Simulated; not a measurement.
# linear Li chain: how converged is the conductance?

How cheap may the settings be?

Program: an electronic-structure code. Level of theory: DFT PBE, plane waves, PAW; relaxation of a chain's period, in the first sound run; inputs show where later runs differ. Results are calculated unless marked as measured.

## (1) Starting point

The cell holds 1 atom: 1 Li. Cell: a = 7.500 Å, b = 7.500 Å, c = 2.381 Å, α = 90.0°, β = 90.0°, γ = 90.0°. Vacuum lies along a and b. The structure's axis is c.

## (2) The relaxed wire

Band widths follow the bond lengths, so the chain is relaxed first. The atoms and the third cell vector are free; the box across stays fixed as vacuum. Moments are seeded so that a magnetic state can form if it lies lower. A Fermi-Dirac smearing is set since the result may be a metal. The pressure printed is a third of the stress's trace over the whole box, vacuum included; only the stress along the axis is relaxed.

The input, input.yaml:

```yaml
crystal:
  lattice:
    - [7.5, 0.0, 0.0]
    - [0.0, 7.5, 0.0]
    - [0.0, 0.0, 2.3808]
  atoms:
    - { symbol: Li, position: [0.5, 0.5, 0.0], spin: 0.5 }
magnetization:
  spin_polarized: true
kpoints:
  mp_grid: { grid: [1, 1, 34] }
scf:
  occupations: { method: fermi_dirac, width: 0.05 }
hamiltonian:
  xc: pbe
relax:
  cell: { fix: [a, b, alpha, beta, gamma] }
  max_steps: 60
```

Launch:

```console
> dft run input.yaml --threads 4 --pin off --max-ram 8192MiB --backend cpu --events-out ev --progress --plain --runs-dir out
```

Numbers of over 12 decimals in the logs are rounded to 6 here.

Output:

```text
Engine: dft, x86_64-unknown-linux-gnu
Pseudopotentials: kind: paw
Pseudopotential: Li, paw, valence charge 3, recommended cutoff 420 eV (normal), Li.paw
Functional definition: PBE
  parameter kappa = 0.804
  parameter beta = 0.066725
  exchange = pbe_x(kappa = kappa, mu = beta*pi^2/3)
  correlation = pbe_c(beta = beta)
Crystal: 1 atoms, lattice volume = 133.920 Å³
Basis set: ecut = 420 eV, 2599 PW (Γ), exchange–correlation on 108×108×32 points (8 copies of the dense FFT grid, shifted against one another)
Bands: 6, of which v1, the nominal top of the filled ones, is band 2 counted from 1 (1 counted from 0)
Symmetry: 16 space group operations
Space group: P4/mmm (ITA 123), of the structure as read, at distance tolerance 5.1e-5 Å
Magnetic group: BNS 123.339 (UNI 999), of the structure as read, at distance tolerance 5.1e-5 Å
k-points: 18 of 34
Non-local potential: Li, projectors of the file, l = 0: 3, l = 1: 2, l = 2: 1
PAW form: soft (Blöchl's): semilocal exchange-correlation on the pseudo side does not see the compensation charge
PAW one-centre angular grid: Li, 110 points (default); XC on 64 Gauss nodes
Initial density: superposition of atomic densities (neutral atoms: chi_scale 0, normalization atom)
Starting moments: Σ|m| = 0.5 μB on 1 of 1 site
Initial wavefunctions: pseudopotential atomic-orbital guess
Functional: x = pbe(κ = 0.804, μ = 0.219515), c = pbe(β = 0.066725)
iter 1 solved again at ethr=1.64e-3 eV; its pass at ethr=3.10e-3 eV (dr2=4.91e-2 eV) is discarded
SCF iter   1: F=—  HF=-203.292667 eV  |F-HF|=—  |Δ(HF+E_count)|=         —  Δρ=1.91e-2 (↑1.89e-2 ↓1.91e-2)  dr2=4.96e-2  dr2_m=4.38e-1  M=0.089 μB ∫|m|=0.090 μB  β_m=0.30  ethr=1.64e-3  ⟨swp⟩=1.0  Hψ=2287  notcnv=0
preconditioner: auto → LDOS  [metal: Δε(μ)=0.102 eV  Ē_g=4.738 eV  σ=0.050 eV  W_gap=0.47  n_scr=8 (ndim 8)  ℏωp=3.2 eV  f_vac=0.288  D(μ)=0.53/eV (n_scr^D=4)]
spin=Collinear: LDOS preconditioning applied to the charge; magnetization (m = ρ↑ − ρ↓) channel mixes plain (no charge-response kernel on spin).
SCF iter   2: F=—  HF=-203.390845 eV  |F-HF|=—  |Δ(HF+E_count)|=   9.82e-2  Δρ=1.36e-2 (↑1.33e-2 ↓1.36e-2)  dr2=3.29e-2  dr2_m=2.19e-1  M=0.072 μB ∫|m|=0.073 μB  β_m=0.30  ethr=1.64e-3  ⟨swp⟩=1.6  Hψ=242  notcnv=0
SCF iter   3: F=—  HF=-203.435291 eV  |F-HF|=—  |Δ(HF+E_count)|=   4.44e-2  Δρ=9.50e-3 (↑9.47e-3 ↓9.50e-3)  dr2=6.12e-4  dr2_m=1.10e-1  M=0.055 μB ∫|m|=0.056 μB  β_m=0.30  ethr=1.10e-3  ⟨swp⟩=2.6  Hψ=400  notcnv=0
SCF iter   4: F=—  HF=-203.462635 eV  |F-HF|=—  |Δ(HF+E_count)|=   2.73e-2  Δρ=6.75e-3 (↑6.71e-3 ↓6.75e-3)  dr2=3.45e-4  dr2_m=5.54e-2  M=0.043 μB ∫|m|=0.044 μB  β_m=0.30  ethr=2.04e-5  ⟨swp⟩=2.0  Hψ=422  notcnv=0
SCF iter   5: F=—  HF=-203.478002 eV  |F-HF|=—  |Δ(HF+E_count)|=   1.54e-2  Δρ=4.78e-3 (↑4.76e-3 ↓4.78e-3)  dr2=5.74e-6  dr2_m=2.79e-2  M=0.032 μB ∫|m|=0.033 μB  β_m=0.30  ethr=1.15e-5  ⟨swp⟩=2.0  Hψ=432  notcnv=0
SCF iter   6: F=—  HF=-203.485010 eV  |F-HF|=—  |Δ(HF+E_count)|=   7.01e-3  Δρ=3.39e-3 (↑3.38e-3 ↓3.39e-3)  dr2=2.45e-6  dr2_m=1.41e-2  M=0.025 μB ∫|m|=0.026 μB  β_m=0.30  ethr=1.91e-7  ⟨swp⟩=2.0  Hψ=274  notcnv=0
SCF iter   7: F=—  HF=-203.488688 eV  |F-HF|=—  |Δ(HF+E_count)|=   3.68e-3  Δρ=2.41e-3 (↑2.41e-3 ↓2.41e-3)  dr2=3.24e-7  dr2_m=7.11e-3  M=0.019 μB ∫|m|=0.020 μB  β_m=0.30  ethr=8.16e-8  ⟨swp⟩=2.0  Hψ=383  notcnv=0
Mixer restart at iter 7: flushing history
spin-set hold released at iteration 7 (site moments contracting): the magnetisation degrees of freedom join the quasi-Newton model from the next iteration; the mixer history was flushed
SCF iter   8: F=—  HF=-203.490617 eV  |F-HF|=—  |Δ(HF+E_count)|=   1.93e-3  Δρ=1.71e-3 (↑1.71e-3 ↓1.71e-3)  dr2=1.23e-7  dr2_m=3.60e-3  M=0.015 μB ∫|m|=0.016 μB  β_m=0.65  ethr=1.08e-8  ⟨swp⟩=2.1  Hψ=276  notcnv=0
SCF iter   9: F=—  HF=-203.492852 eV  |F-HF|=—  |Δ(HF+E_count)|=   2.24e-3  Δρ=6.05e-5 (↑6.05e-5 ↓5.97e-5)  dr2=6.63e-9  dr2_m=4.43e-6  M=0.003 μB ∫|m|=0.004 μB  β_m=0.82  ethr=4.11e-9  ⟨swp⟩=3.0  Hψ=331  notcnv=0
SCF iter  10: F=—  HF=-203.492895 eV  |F-HF|=—  |Δ(HF+E_count)|=   4.27e-5  Δρ=2.87e-5 (↑2.87e-5 ↓2.80e-5)  dr2=4.14e-9  dr2_m=9.87e-7  M=0.002 μB ∫|m|=0.002 μB  β_m=0.91  ethr=2.21e-10  ⟨swp⟩=4.5  Hψ=512  notcnv=0
SCF iter  11: F=—  HF=-203.492904 eV  |F-HF|=—  |Δ(HF+E_count)|=   8.69e-6  Δρ=4.21e-6 (↑4.21e-6 ↓4.15e-6)  dr2=6.97e-11  dr2_m=2.14e-8  M=0.000 μB ∫|m|=0.000 μB  β_m=0.96  ethr=1.38e-10  ⟨swp⟩=4.2  Hψ=486  notcnv=0
SCF iter  12: F=—  HF=-203.492904 eV  |F-HF|=—  |Δ(HF+E_count)|=   1.93e-7  Δρ=1.18e-7 (↑1.18e-7 ↓1.14e-7)  dr2=9.73e-13  dr2_m=1.60e-11  M=-0.000 μB ∫|m|=0.000 μB  β_m=0.98  ethr=2.32e-12  ⟨swp⟩=3.5  Hψ=455  notcnv=0
SCF iter  13: F=-203.492904 eV  HF=-203.492904 eV  |F-HF|=8.90e-12  |Δ(HF+E_count)|=  3.17e-10  Δρ=2.02e-8 (↑2.02e-8 ↓2.01e-8)  dr2=2.59e-13  dr2_m=4.73e-13  M=-0.000 μB ∫|m|=0.000 μB  ethr=1.00e-12  ⟨swp⟩=2.1  Hψ=380  notcnv=0
WARN: the starting moments were not kept: the SCF closed with an absolute magnetisation of 8.6e-7 μB, where they sum to 0.5 μB in size (1 site). That is at most 0.1 of that sum. Measured as dr2_m measures the in/out step, that magnetisation stands 6.0e-14 eV from none, at or under the dr2_threshold of 1.0e-7 eV: it is no larger than a step whose dr2_m would equal this threshold. The system may hold no moment; this SC [...]
SCF 1 converged in 13 iterations: F = -203.492904 eV  dr2 = 2.59e-13
  greatest PAW one-centre occupation: 1.000 electrons in one spin orbital (limit 2), on the Li atom at site 0 (counted from 0), in its partial waves of l = 0
relax step   1: F+E_penalty+E_count = -203.49290404 eV  Δ(F+E_penalty+E_count) = +0.000e0 eV  max|allowed force component| = 0.000e0 eV/Å  Δτ_max = 0.0000 Å  P = +0.635 GPa  Ω = 133.920 Å³  fix = [a, b, alpha, beta, gamma]  reactions: a -0.333, b -0.333 GPa  (13 SCF iters, dr2 threshold 1.00e-7 eV, accepted)
Crystal: 1 atoms, lattice volume = 140.449 Å³
Basis set: ecut = 420 eV, 2745 PW (Γ), exchange–correlation on 108×108×32 points (8 copies of the dense FFT grid, shifted against one another)
Initial density: handed on by an earlier stage of this run
Starting moments: Σ|m| = 0.5 μB on 1 of 1 site; this step starts from the density that it was given
Initial wavefunctions: those handed on with the density
iter 1 solved again at ethr=1.34e-5 eV; its pass at ethr=3.10e-3 eV (dr2=4.02e-4 eV) is discarded
SCF iter   1: F=—  HF=-203.580473 eV  |F-HF|=—  |Δ(HF+E_count)|=         —  Δρ=8.17e-4 (↑7.93e-4 ↓8.17e-4)  dr2=4.02e-4  dr2_m=8.09e-4  M=-0.005 μB ∫|m|=0.006 μB  β_m=0.30  ethr=1.34e-5  ⟨swp⟩=1.1  Hψ=2230  notcnv=0
[...]
relax step   8: F+E_penalty+E_count = -203.72459523 eV  Δ(F+E_penalty+E_count) = -2.506e-5 eV  max|allowed force component| = 0.000e0 eV/Å  Δτ_max = 0.0000 Å  P = -0.207 GPa  Ω = 169.392 Å³  energy of the carried Pulay correction = -2.010e-5 eV  fix = [a, b, alpha, beta, gamma]  reactions: a -0.310, b -0.310 GPa  (7 SCF iters, accepted)
Basis set: ecut = 420 eV, 3323 PW (Γ), exchange–correlation on 108×108×48 points (8 copies of the dense FFT grid, shifted against one another)
Initial wavefunctions: pseudopotential atomic-orbital guess (no wavefunctions were taken with the density)
iter 1 solved again at ethr=1.13e-6 eV; its pass at ethr=3.10e-3 eV (dr2=3.39e-5 eV) is discarded
SCF iter   1: F=—  HF=-203.721513 eV  |F-HF|=—  |Δ(HF+E_count)|=         —  Δρ=1.36e-4 (↑1.36e-4 ↓1.36e-4)  dr2=2.62e-5  dr2_m=1.60e-13  M=-0.000 μB ∫|m|=0.000 μB  β_m=0.30  ethr=1.13e-6  ⟨swp⟩=2.7  Hψ=2404  notcnv=0
preconditioner: auto → none  [insulator: Δε(μ)=0.171 eV  Ē_g=3.901 eV  σ=0.050 eV  W_gap=0.69  n_scr=8 (ndim 8)  ℏωp=2.9 eV  f_vac=0.292  D(μ)=0.64/eV (n_scr^D=0)  ε∞_Penn≈1.5]
SCF iter   2: F=—  HF=-203.723461 eV  |F-HF|=—  |Δ(HF+E_count)|=   1.95e-3  Δρ=9.48e-5 (↑9.48e-5 ↓9.48e-5)  dr2=3.46e-6  dr2_m=1.20e-13  M=-0.000 μB ∫|m|=0.000 μB  β_m=0.38  ethr=8.73e-7  ⟨swp⟩=1.9  Hψ=320  notcnv=0
SCF iter   3: F=—  HF=-203.725370 eV  |F-HF|=—  |Δ(HF+E_count)|=   1.91e-3  Δρ=4.72e-5 (↑4.72e-5 ↓4.72e-5)  dr2=2.67e-6  dr2_m=7.22e-14  M=-0.000 μB ∫|m|=0.000 μB  β_m=0.69  ethr=1.15e-7  ⟨swp⟩=3.0  Hψ=406  notcnv=0
SCF iter   4: F=—  HF=-203.726276 eV  |F-HF|=—  |Δ(HF+E_count)|=   9.06e-4  Δρ=1.53e-5 (↑1.53e-5 ↓1.53e-5)  dr2=7.57e-7  dr2_m=2.19e-14  M=-0.000 μB ∫|m|=0.000 μB  β_m=0.82  ethr=8.91e-8  ⟨swp⟩=2.9  Hψ=388  notcnv=0
SCF iter   5: F=—  HF=-203.726429 eV  |F-HF|=—  |Δ(HF+E_count)|=   1.53e-4  Δρ=2.51e-6 (↑2.51e-6 ↓2.51e-6)  dr2=1.16e-8  dr2_m=4.50e-15  M=-0.000 μB ∫|m|=0.000 μB  β_m=0.91  ethr=2.52e-8  ⟨swp⟩=2.1  Hψ=332  notcnv=0
SCF iter   6: F=—  HF=-203.726435 eV  |F-HF|=—  |Δ(HF+E_count)|=   5.31e-6  Δρ=3.35e-7 (↑3.35e-7 ↓3.35e-7)  dr2=1.35e-9  dr2_m=1.05e-15  M=-0.000 μB ∫|m|=0.000 μB  β_m=0.95  ethr=3.87e-10  ⟨swp⟩=2.7  Hψ=276  notcnv=0
SCF iter   7: F=—  HF=-203.726435 eV  |F-HF|=—  |Δ(HF+E_count)|=   9.18e-8  Δρ=3.97e-8 (↑3.93e-8 ↓3.97e-8)  dr2=3.60e-11  dr2_m=1.40e-16  M=-0.000 μB ∫|m|=0.000 μB  β_m=0.95  ethr=4.51e-11  ⟨swp⟩=2.2  Hψ=260  notcnv=0
SCF iter   8: F=—  HF=-203.726506 eV  |F-HF|=—  |Δ(HF+E_count)|=   7.08e-5  Δρ=4.76e-7 (↑4.76e-7 ↓4.76e-7)  dr2=4.14e-9  dr2_m=4.25e-17  M=-0.000 μB ∫|m|=0.000 μB  β_m=0.95  ethr=1.00e-12  ⟨swp⟩=6.7  Hψ=624  notcnv=0
SCF iter   9: F=—  HF=-203.726506 eV  |F-HF|=—  |Δ(HF+E_count)|=  7.99e-11  Δρ=4.75e-7 (↑4.75e-7 ↓4.75e-7)  dr2=4.12e-9  dr2_m=3.88e-17  M=-0.000 μB ∫|m|=0.000 μB  β_m=0.76  ethr=1.20e-12  ⟨swp⟩=1.5  Hψ=234  notcnv=0
SCF iter  10: F=—  HF=-203.726506 eV  |F-HF|=—  |Δ(HF+E_count)|=   3.91e-9  Δρ=4.80e-7 (↑4.80e-7 ↓4.80e-7)  dr2=4.08e-9  dr2_m=1.37e-17  M=-0.000 μB ∫|m|=0.000 μB  β_m=0.88  ethr=1.20e-12  ⟨swp⟩=1.6  Hψ=236  notcnv=0
SCF iter  11: F=—  HF=-203.726506 eV  |F-HF|=—  |Δ(HF+E_count)|=   1.25e-8  Δρ=5.03e-7 (↑5.03e-7 ↓5.03e-7)  dr2=4.34e-9  dr2_m=6.59e-19  M=0.000 μB ∫|m|=0.000 μB  β_m=0.58  ethr=1.20e-12  ⟨swp⟩=1.7  Hψ=240  notcnv=0
SCF iter  12: F=—  HF=-203.726506 eV  |F-HF|=—  |Δ(HF+E_count)|=   2.26e-8  Δρ=4.57e-7 (↑4.57e-7 ↓4.57e-7)  dr2=3.68e-9  dr2_m=2.81e-17  M=-0.000 μB ∫|m|=0.000 μB  β_m=0.49  ethr=1.20e-12  ⟨swp⟩=1.7  Hψ=240  notcnv=0
SCF iter  13: F=—  HF=-203.726506 eV  |F-HF|=—  |Δ(HF+E_count)|=   3.59e-8  Δρ=3.67e-7 (↑3.66e-7 ↓3.67e-7)  dr2=2.38e-9  dr2_m=1.72e-16  M=-0.000 μB ∫|m|=0.000 μB  β_m=0.37  ethr=1.20e-12  ⟨swp⟩=2.3  Hψ=266  notcnv=0
SCF iter  14: F=—  HF=-203.726506 eV  |F-HF|=—  |Δ(HF+E_count)|=   6.14e-8  Δρ=3.36e-8 (↑3.27e-8 ↓3.36e-8)  dr2=1.33e-11  dr2_m=1.29e-15  M=-0.000 μB ∫|m|=0.000 μB  β_m=0.69  ethr=1.20e-12  ⟨swp⟩=2.7  Hψ=300  notcnv=0
SCF iter  15: F=-203.726506 eV  HF=-203.726506 eV  |F-HF|=6.42e-12  |Δ(HF+E_count)|=  4.43e-10  Δρ=9.40e-9 (↑9.38e-9 ↓9.40e-9)  dr2=5.01e-13  dr2_m=6.03e-16  M=-0.000 μB ∫|m|=0.000 μB  ethr=1.00e-12  ⟨swp⟩=4.2  Hψ=504  notcnv=0
the starting moments were not kept: the SCF closed with an absolute magnetisation of 8.6e-8 μB, where they sum to 0.5 μB in size (1 site). That is at most 0.1 of that sum. Measured as dr2_m measures the in/out step, that magnetisation stands 5.9e-16 eV from none, at or under the dr2_threshold of 1.0e-11 eV: it is no larger than a step whose dr2_m would equal this threshold.
SCF 9 converged in 15 iterations: F = -203.726506 eV  dr2 = 5.01e-13
relax step   9: F+E_penalty+E_count = -203.72650565 eV  Δ(F+E_penalty+E_count) = -1.910e-3 eV  max|allowed force component| = 0.000e0 eV/Å  Δτ_max = 0.0000 Å  P = -0.192 GPa  Ω = 169.392 Å³  fix = [a, b, alpha, beta, gamma]  reactions: a -0.307, b -0.307 GPa  stress off target by 3.83e-2 GPa on what of the cell is left free  SCF on the basis re-selected at this cell (its energy is not comparable with the rows above)  (15 SCF iters)
basis re-selected at this cell: Δ(F+E_penalty+E_count) = -1.910e-3 eV, ΔP = +0.015 GPa vs the last step (what re-selecting the basis moved, of the pressure what is left beyond the Pulay correction that the steps carried, after the strain that the cell walked since its last selection, with what the two solves' SCF thresholds leave and, on support functions, any second-order correction that the steps lacked; it is no measure of the basis error at this ecutwfc). The dense FFT grid was sized anew with the basis: this SCF ran on 54×54×24 points, the steps before it on 54×54×16, so part of this shift can come from that change (see relax.cell in the input reference). [rest of the remark cut]
SCF converged after 15 iterations
Magnetization: -0.0000 μB (1.5000 up, 1.5000 down)
Absolute magnetization: 0.0000 μB (∫|ρ↑−ρ↓|, with the PAW one-centre terms)
Spin contamination: 0.0000 ħ² per cell (⟨S²⟩ above its minimum at these occupations)
Per-site moments (μB) at R_I (Å): [(-2.999434991127414e-8, 1.242209)]
Free energy (F): -203.726506 eV
Harris-Foulkes:  -203.726506 eV  (|F-HF|=6.42e-12)
Internal energy: -203.720980 eV  (E = F + TS)
E sigma→0 (E₀):  -203.723743 eV
Entropy (-TS):   -0.005525 eV (-5.525 meV/atom)
Fermi energy:    -2.792256 eV
--- Per-component energies (eV) ---
  E_band       = -104.869584
  E_kinetic    = 19.477036
  E_local      = -208.974322  (includes V_loc(G=0)·N_el)
  E_nonlocal   = -33.299719
  E_hartree    = 70.704937
  E_xc         = -8.558177
  E_vxc        = -10.964644  (∫ρ·V_xc dr)
  E_paw        = -20.951907  (= ΣΔE_a)
  E_vpaw       = -12.517820  (= ΣTr[D̂ρ^β])
  E_aug_tail   = 0.000010  (compensation charges beyond the density's cutoff)
  E_ewald      = -22.118839
  E_smearing   = -0.005525  (= −TS)
  E_closure    = -0.000000  (closes the sum)
  Σ components = -203.726506   (vs F -203.726506, Δ=0.00e0)
--- Forces (eV/Å), atoms counted from 1 ---
  atom   1  Li    -0.00000000     0.00000000     0.00000000
  max |Σ_I F_I| component: 1.58e-30 eV/Å
--- Stress (GPa, compression-positive) ---
       -0.306693       0.000000       0.000000
        0.000000      -0.306693       0.000000
        0.000000       0.000000       0.038293
  P = ⅓ Tr σ = -0.1917 GPa (-1.917 kbar)
--- Relaxed structure (8 steps of the walk, 8 accepted, 1 SCFs on fresh bases) ---
  F+E_penalty+E_count = -203.72650565 eV   max|allowed force component| = 0.000e0 eV/Å   (the final SCF, on the basis selected at the relaxed cell)
  cell:  # Å, volume = 169.3921 Å³
    - [7.5, 0.0, 0.0]
    - [0.0, 7.5, 0.0]
    - [0.0, 0.0, 3.011415]
  atoms:
    - { symbol: Li, position: [0.5, 0.5, 0.0] }
```

Wall time 7.6 s (4 threads of Intel Xeon Platinum 8259CL at 2.50GHz (Skylake/Cascade Lake), shared host); peak memory 0.45 GiB; 26 s of CPU time.

The steps of the relaxation:

```
step  energy less that of the first step (eV)  largest force component (eV/Å)  pressure (GPa)  volume (Å³)
   1                                   0.0000                          0.0000            0.64       133.92
   2                                  -0.0896                          0.0000            0.40       140.45
   3                                  -0.1525                          0.0000            0.21       146.94
   4                                  -0.1946                          0.0000            0.06       153.46
   5                                  -0.2201                          0.0000           -0.07       160.16
   6                                  -0.2309                          0.0000           -0.17       166.86
   7                                  -0.2317                          0.0000           -0.20       168.96
   8                                  -0.2317                          0.0000           -0.21       169.39
  9*                                  -0.2336                          0.0000           -0.19       169.39
```

Relaxation steps marked * repeat the geometry before them on a plane-wave basis chosen anew for their cell, so energy and pressure can jump there.

```
cell as run  before  after   change
      c (Å)   2.381  3.011  +26.5 %
```

The relaxed structure:

```xyz
1
Lattice="7.5000 0.0000 0.0000 0.0000 7.5000 0.0000 0.0000 0.0000 3.0114" Properties=species:S:1:pos:R:3
Li    3.7500    3.7500    0.0000
```

This step gave:

```yaml
energy_at_zero_smearing: -203.7237 eV
cell_length_along_the_wire: 3.011 Å
```

The cell's length comes to 3.011 Å with no moment. That is +26 % against the start, more than a small adjustment.

The cell grew by 26.5 % in its periodic edges.

(Continued in part 2 of 4.)

[Logs are printed without paths, hosts, clocks, repeated set-up lines and the standing remarks that a program may print on its own settings, such as how far it seeks lower states.]

[Hosts, paths, dates, database ids (printed as entryN), source tags and the programs' standing remarks are cut or masked in the printed files.]
